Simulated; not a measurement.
# Fe(100) / 5 layers MgO / Fe(100): current against voltage, part 3 of 3

Aim: the current through Fe(100) / 5 layers MgO / Fe(100) against voltage, with the density solved under bias.

unnamed code; plane-wave DFT, PBE+D3(BJ), PAW files, collinear spin; relaxation of a short slab with its lowest layers held; PAW set soft_1 (the session's first sound run).

So far. Step 2 (Relaxation of a short slab): The largest force component on a free atom ends at 0.029 eV/Å, under the tolerance of 0.03, after 18 steps. Step 3 (Under bias): The biased cycles converged, and the potential of a lead differs from one period to the next by at most 46 meV, within some hundredths of an eV as wanted.

**5. The sweep with antiparallel moments**

The upper electrode's moments are turned round and all else is kept, so that majority electrons of one side must enter minority states of the other.

This step: plane-wave DFT, PBE, PAW files, collinear spin; density and current solved under bias between two reservoirs (Landauer), middle relaxed in a short slab, bulk layers laid on; PAW set soft_1.

input.yaml reads:

```yaml
crystal:
  lattice:
    - [2.8665, 0.0, 0.0]
    - [0.0, 2.8665, 0.0]
    - [0.0, 0.0, 68.1622706717]
  atoms:
    - { symbol: Fe, position: [0.5, 0.5, 0.1026961093], spin: 3.0 }
    - { symbol: Fe, position: [0.0, 0.0, 0.1237231377], spin: 3.0 }
    - { symbol: Fe, position: [0.5, 0.5, 0.1447501661], spin: 3.0 }
    - { symbol: Fe, position: [0.0, 0.0, 0.1657771945], spin: 3.0 }
    - { symbol: Fe, position: [0.5, 0.5, 0.1868042228], spin: 3.0 }
    - { symbol: Fe, position: [0.0, 0.0, 0.2078312512], spin: 3.0 }
    - { symbol: Fe, position: [0.5, 0.5, 0.2288582796], spin: 3.0 }
    - { symbol: Fe, position: [0.0, 0.0, 0.249885308], spin: 3.0 }
    - { symbol: Fe, position: [0.5, 0.5, 0.2709123364], spin: 3.0 }
    - { symbol: Fe, position: [0.0, 0.0, 0.2919393648], spin: 3.0 }
    - { symbol: Fe, position: [0.5, 0.5, 0.3129663931], spin: 3.0 }
    - { symbol: Fe, position: [0.0, 0.0, 0.3339934215], spin: 3.0 }
    - { symbol: Fe, position: [0.5, 0.5, 0.3550204499], spin: 3.0 }
    - { symbol: Fe, position: [0.0, 0.0, 0.3760474783], spin: 3.0 }
    - { symbol: Fe, position: [0.5, 0.5, 0.3979899715], spin: 3.0 }
    - { symbol: Fe, position: [0.0, 0.0, 0.4169491718], spin: 3.0 }
    - { symbol: O, position: [0.0, 0.0, 0.4480356882] }
    - { symbol: Mg, position: [0.5, 0.5, 0.4469610515] }
    - { symbol: O, position: [0.5, 0.5, 0.4792368254] }
    - { symbol: Mg, position: [0.0, 0.0, 0.479367517] }
    - { symbol: O, position: [0.0, 0.0, 0.5109231469] }
    - { symbol: Mg, position: [0.5, 0.5, 0.5109114727] }
    - { symbol: O, position: [0.5, 0.5, 0.5426096381] }
    - { symbol: Mg, position: [0.0, 0.0, 0.5424564575] }
    - { symbol: O, position: [0.0, 0.0, 0.5738078105] }
    - { symbol: Mg, position: [0.5, 0.5, 0.5748557282] }
    - { symbol: Fe, position: [0.0, 0.0, 0.6048701594], spin: -3.0 }
    - { symbol: Fe, position: [0.5, 0.5, 0.6239525217], spin: -3.0 }
    - { symbol: Fe, position: [0.0, 0.0, 0.6449795501], spin: -3.0 }
    - { symbol: Fe, position: [0.5, 0.5, 0.6660065785], spin: -3.0 }
    - { symbol: Fe, position: [0.0, 0.0, 0.6870336069], spin: -3.0 }
    - { symbol: Fe, position: [0.5, 0.5, 0.7080606352], spin: -3.0 }
    - { symbol: Fe, position: [0.0, 0.0, 0.7290876636], spin: -3.0 }
    - { symbol: Fe, position: [0.5, 0.5, 0.750114692], spin: -3.0 }
    - { symbol: Fe, position: [0.0, 0.0, 0.7711417204], spin: -3.0 }
    - { symbol: Fe, position: [0.5, 0.5, 0.7921687488], spin: -3.0 }
    - { symbol: Fe, position: [0.0, 0.0, 0.8131957772], spin: -3.0 }
    - { symbol: Fe, position: [0.5, 0.5, 0.8342228055], spin: -3.0 }
    - { symbol: Fe, position: [0.0, 0.0, 0.8552498339], spin: -3.0 }
    - { symbol: Fe, position: [0.5, 0.5, 0.8762768623], spin: -3.0 }
    - { symbol: Fe, position: [0.0, 0.0, 0.8973038907], spin: -3.0 }
magnetization:
  spin_polarized: true
kpoints:
  mp_grid: { grid: [7, 7, 1] }
hamiltonian:
  xc: pbe
  pseudopotentials: { kind: paw, paw: { folder: soft_1 } }
scf:
  occupations: { method: fermi_dirac, width: 0.1 }
  max_iter: 80
output:
  current_voltage:
    leads: [[5, 7], [34, 36]]
    bias: [0.25, 0.5, 1.0]
    kmesh: [18, 18]
    de: 0.036
    electrode_ends: [15, 26]
  write_potential: true
  write_density: true
  volumetric_format: npy
```

The run is started by

```console
$ dft run input.yaml --threads 4 --pin off --max-ram 15360MiB --backend cpu --events-out ev --progress --plain --runs-dir out
```

Numbers of over 12 decimals in the logs are rounded to 6 here.

The program printed:

```text
Engine: dft, aarch64-unknown-linux-gnu
Pseudopotentials: kind: paw
Pseudopotential: Fe, paw, valence charge 16, recommended cutoff 420 eV (normal), soft_1/Fe.paw
Pseudopotential: O, paw, valence charge 6, recommended cutoff 420 eV (normal), soft_1/O.paw
Pseudopotential: Mg, paw, valence charge 10, recommended cutoff 420 eV (normal), soft_1/Mg.paw
Functional definition: PBE
  parameter kappa = 0.804
  parameter beta = 0.066725
  exchange = pbe_x(kappa = kappa, mu = beta*pi^2/3)
  correlation = pbe_c(beta = beta)
Crystal: 41 atoms, lattice volume = 560.077 Å³
Basis set: ecut = 420 eV, 10911 PW (Γ)
Bands: 402, of which v1, the nominal top of the filled ones, is band 288 counted from 1 (287 counted from 0)
Symmetry: 8 space group operations
Space group: P4mm (ITA 99), of the structure as read, at distance tolerance 8.2e-5 Å
Magnetic group: BNS 99.163 (UNI 823), of the structure as read, at distance tolerance 8.2e-5 Å
k-points: 10 of 49
Non-local potential: Fe, projectors of the file, l = 0: 3, l = 1: 2, l = 2: 3, l = 3: 1
Non-local potential: O, projectors of the file, l = 0: 2, l = 1: 2, l = 2: 1
Non-local potential: Mg, projectors of the file, l = 0: 3, l = 1: 2, l = 2: 1
PAW form: soft (Blöchl's): semilocal exchange-correlation on the pseudo side does not see the compensation charge
PAW one-centre angular grid: Fe, 590 points (default); XC on 64 Gauss nodes
PAW one-centre angular grid: O, 110 points (default); XC on 64 Gauss nodes
PAW one-centre angular grid: Mg, 110 points (default); XC on 64 Gauss nodes
Initial density: superposition of atomic densities (neutral atoms: chi_scale 0, normalization atom)
Starting moments: Σ|m| = 93 μB on 31 of 41 sites
Initial wavefunctions: pseudopotential atomic-orbital guess
Functional: x = pbe(κ = 0.804, μ = 0.219515), c = pbe(β = 0.066725)
SCF iter   1: F=—  HF=-151367.188590 eV  |F-HF|=—  |Δ(HF+E_count)|=         —  Δρ=7.28e-2 (↑7.28e-2 ↓7.20e-2)  dr2=1.31e2  dr2_m=1.18e1  M=2.312 μB ∫|m|=73.789 μB  β_m=0.30  ethr=3.10e-3  ⟨swp⟩=6.2  Hψ=32912  notcnv=0  defer=804
Mixer restart at iter 1: flushing history
preconditioner: auto → LDOS  [metal: Δε(μ)=0.012 eV  Ē_g=8.919 eV  σ=0.100 eV  W_gap=0.03  n_scr=198 (ndim 8)  ℏωp=26.6 eV  f_vac=0.168  D(μ)=28.82/eV (n_scr^D=254)]
spin=Collinear: LDOS preconditioning applied to the charge; magnetization (m = ρ↑ − ρ↓) channel mixes plain (no charge-response kernel on spin).
SCF iter   2: F=—  HF=-151344.385529 eV  |F-HF|=—  |Δ(HF+E_count)|=    2.28e1  Δρ=2.31e-2 (↑2.30e-2 ↓2.31e-2)  dr2=1.38e1  dr2_m=1.67e0  M=2.430 μB ∫|m|=78.377 μB  β_m=0.33  ethr=3.10e-3  ⟨swp⟩=3.0  Hψ=14053  notcnv=0  defer=1139
SCF iter   3: F=—  HF=-151352.671168 eV  |F-HF|=—  |Δ(HF+E_count)|=    8.29e0  Δρ=1.54e-2 (↑1.54e-2 ↓1.54e-2)  dr2=1.56e0  dr2_m=9.52e-1  M=2.358 μB ∫|m|=76.914 μB  β_m=0.40  ethr=2.40e-3  ⟨swp⟩=2.7  Hψ=12666  notcnv=0  defer=1146
SCF iter   4: F=—  HF=-151357.467708 eV  |F-HF|=—  |Δ(HF+E_count)|=    4.80e0  Δρ=8.27e-3 (↑8.21e-3 ↓8.27e-3)  dr2=1.38e0  dr2_m=2.71e-1  M=2.373 μB ∫|m|=76.832 μB  β_m=0.65  ethr=2.72e-4  ⟨swp⟩=2.9  Hψ=12226  notcnv=0  defer=1147
SCF iter   5: F=—  HF=-151360.397446 eV  |F-HF|=—  |Δ(HF+E_count)|=    2.93e0  Δρ=5.60e-3 (↑5.60e-3 ↓5.60e-3)  dr2=4.75e-1  dr2_m=4.07e-2  M=2.404 μB ∫|m|=76.753 μB  β_m=0.55  ethr=2.40e-4  ⟨swp⟩=2.1  Hψ=12507  notcnv=0  defer=1148
SCF iter   6: F=—  HF=-151360.664165 eV  |F-HF|=—  |Δ(HF+E_count)|=   2.67e-1  Δρ=1.63e-3 (↑1.43e-3 ↓1.63e-3)  dr2=1.46e-1  dr2_m=3.94e-3  M=2.362 μB ∫|m|=76.841 μB  β_m=0.60  ethr=8.24e-5  ⟨swp⟩=2.1  Hψ=12821  notcnv=0  defer=1148
SCF iter   7: F=—  HF=-151360.693064 eV  |F-HF|=—  |Δ(HF+E_count)|=   2.89e-2  Δρ=1.07e-3 (↑1.07e-3 ↓9.82e-4)  dr2=1.56e-2  dr2_m=1.51e-3  M=2.373 μB ∫|m|=76.801 μB  β_m=0.56  ethr=2.53e-5  ⟨swp⟩=1.6  Hψ=9189  notcnv=0  defer=1148
SCF iter   8: F=—  HF=-151360.694111 eV  |F-HF|=—  |Δ(HF+E_count)|=   1.05e-3  Δρ=4.45e-4 (↑4.05e-4 ↓4.45e-4)  dr2=2.37e-3  dr2_m=4.64e-4  M=2.355 μB ∫|m|=76.741 μB  β_m=0.54  ethr=2.72e-6  ⟨swp⟩=2.9  Hψ=13903  notcnv=0  defer=1149
SCF iter   9: F=—  HF=-151360.694041 eV  |F-HF|=—  |Δ(HF+E_count)|=   6.98e-5  Δρ=1.86e-4 (↑1.86e-4 ↓1.81e-4)  dr2=5.15e-4  dr2_m=9.77e-5  M=2.362 μB ∫|m|=76.746 μB  β_m=0.61  ethr=4.11e-7  ⟨swp⟩=2.9  Hψ=11805  notcnv=0  defer=1149
[...]
SCF iter  13: F=—  HF=-151360.694310 eV  |F-HF|=—  |Δ(HF+E_count)|=   2.63e-7  Δρ=7.06e-6 (↑5.76e-6 ↓7.06e-6)  dr2=8.84e-7  dr2_m=1.34e-7  M=2.358 μB ∫|m|=76.741 μB  β_m=0.58  ethr=7.17e-10  ⟨swp⟩=2.6  Hψ=11649  notcnv=0  defer=1149
SCF iter  14: F=—  HF=-151360.694310 eV  |F-HF|=—  |Δ(HF+E_count)|=   2.28e-7  Δρ=3.83e-6 (↑3.79e-6 ↓3.83e-6)  dr2=5.47e-7  dr2_m=3.15e-8  M=2.358 μB ∫|m|=76.741 μB  β_m=0.58  ethr=1.54e-10  ⟨swp⟩=2.7  Hψ=14195  notcnv=0  defer=1149
SCF iter  15: F=—  HF=-151360.694310 eV  |F-HF|=—  |Δ(HF+E_count)|=   1.07e-7  Δρ=3.31e-6 (↑1.97e-6 ↓3.31e-6)  dr2=1.28e-7  dr2_m=1.79e-8  M=2.358 μB ∫|m|=76.741 μB  β_m=0.52  ethr=9.49e-11  ⟨swp⟩=2.7  Hψ=14115  notcnv=0  defer=1149
SCF iter  16: F=—  HF=-151360.694310 eV  |F-HF|=—  |Δ(HF+E_count)|=   5.63e-8  Δρ=8.67e-7 (↑8.67e-7 ↓8.47e-7)  dr2=7.71e-9  dr2_m=1.93e-9  M=2.358 μB ∫|m|=76.741 μB  β_m=0.52  ethr=2.22e-11  ⟨swp⟩=3.0  Hψ=16168  notcnv=0  defer=1149
SCF iter  17: F=-151360.694310 eV  HF=-151360.694310 eV  |F-HF|=1.32e-8  |Δ(HF+E_count)|=   8.18e-9  Δρ=6.18e-7 (↑6.18e-7 ↓5.18e-7)  dr2=1.49e-8  dr2_m=6.05e-10  M=2.358 μB ∫|m|=76.741 μB  ethr=1.34e-12  ⟨swp⟩=13.3  Hψ=48544  notcnv=0
SCF 1 converged in 17 iterations: F = -151360.694310 eV  dr2 = 1.49e-8
[...]
bias +0 V, iteration  1: dr2 2.77e-1 eV, mean Fermi level 12.7350 eV
bias +0 V, iteration  2: dr2 1.54e-1 eV, mean Fermi level 12.7371 eV
bias +0 V, iteration  3: dr2 3.15e-3 eV, mean Fermi level 12.7338 eV
bias +0 V, iteration  4: dr2 5.37e-4 eV, mean Fermi level 12.7371 eV
bias +0 V, iteration  5: dr2 1.82e-3 eV, mean Fermi level 12.7363 eV
bias +0 V, iteration  6: dr2 1.26e-3 eV, mean Fermi level 12.7368 eV
bias +0 V, iteration  7: dr2 7.38e-4 eV, mean Fermi level 12.7366 eV
bias +0 V, iteration  8: dr2 1.84e-4 eV, mean Fermi level 12.7375 eV
[...]
bias +0 V, iteration 14: dr2 1.58e-6 eV, mean Fermi level 12.7370 eV
bias +0 V, iteration 15: dr2 3.90e-6 eV, mean Fermi level 12.7370 eV
bias +0 V, iteration 16: dr2 2.59e-6 eV, mean Fermi level 12.7370 eV
bias +0 V, iteration 17: dr2 3.31e-7 eV, mean Fermi level 12.7370 eV
```

The job ended after 31 min (4 threads of Arm Neoverse V1, shared host; peak memory 7.2 GiB).

The run was cut off at the time limit after its SCF loop had closed; no result of it is taken.

**6. What came out**

```
conductance at 0 V        : 2.5e11 S/m²
current density at 0.25 V : 5.85e10 A/m²
current density at 0.5 V  : 1.11e11 A/m²
current density at 1 V    : 1.83e11 A/m²
voltage drop at 1 V       : 0.999 V
```

What this shows: The junction passes 1.8e11 A/m² at 1 V and has a conductance of 2.5e11 S/m² at 0 V. With 2.6e-4 G0 per surface cell the junction is in the tunnelling regime. 99.9 % of the bias falls between the cuts in the two leads at 1 V, the rest at the reservoirs. I/V changes by a factor of 0.78 from 0.25 to 1 V: the curve is sublinear. On every other k-point the current differs by up to 4.1 % (at 0.5 V), a sign, though no proof, that the mesh serves. A semilocal functional makes the barrier's gap too small, which is expected to leave the current too high. One magnetic start was tried, and the two spins conduct in parallel without mixing. The MgO is strained by -3.8 % in plane.

[Logs are printed without paths, hosts, clocks, repeated set-up lines and the standing remarks that a program may print on its own settings, such as how far it seeks lower states.]

[Hosts, paths, dates, database ids (printed as entryN), source tags and the programs' standing remarks are cut or masked in the printed files.]
